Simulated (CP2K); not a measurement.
The O K edge of maleimide was computed by TDDFT (CP2K XAS_TDP, aug-cc-pVDZ, TDA) at these levels: PBE, PBEh(45%) and PBEh(45%) + GW2X. The first three lines of O1 (bonded to C) with a strength over 0.0015, energy in eV and strength:

```
run           first          second           third
  1  507.50 (0.013)  511.02 (0.004)  511.26 (0.008)
  2  531.02 (0.036)  536.34 (0.005)  537.05 (0.002)
  3  526.37 (0.036)  531.69 (0.005)  532.40 (0.002)
```

**Question.** Which run is which?

Run 1: PBE (0 % exact exchange). Run 2: PBEh(45%) + GW2X (45 % exact exchange). Run 3: PBEh(45%) (45 % exact exchange). Self-interaction lifts the core level, so the uncorrected lines rise with the share of exact exchange. The GW2X run keeps the spacings of its parent: 5.32 eV between the first two lines in run 2, 5.32 eV in run 3. Its shift is +4.65 eV, since the Kohn–Sham level at this share of exchange lies that far above the quasiparticle level.

Run times and hardware (CP2K, core-level spectrum, C4H3NO2, 10 atoms, basis aug-cc-pVDZ), all on 2 threads of Arm Neoverse V2, shared host:

| level | runs | wall time |
| --- | --- | --- |
| PBEh(45%), all-electron | 2 | 20 to 61 s each |
| PBE, all-electron | 1 | 46 s |

[Banner, clock and machine lines of the logs are left out without a mark of their own.]

[Logs are printed without paths, hosts, clocks, repeated set-up lines and the standing remarks that a program may print on its own settings, such as how far it seeks lower states.]

[Hosts, paths, dates, database ids (printed as entryN), source tags and the programs' standing remarks are cut or masked in the printed files.]
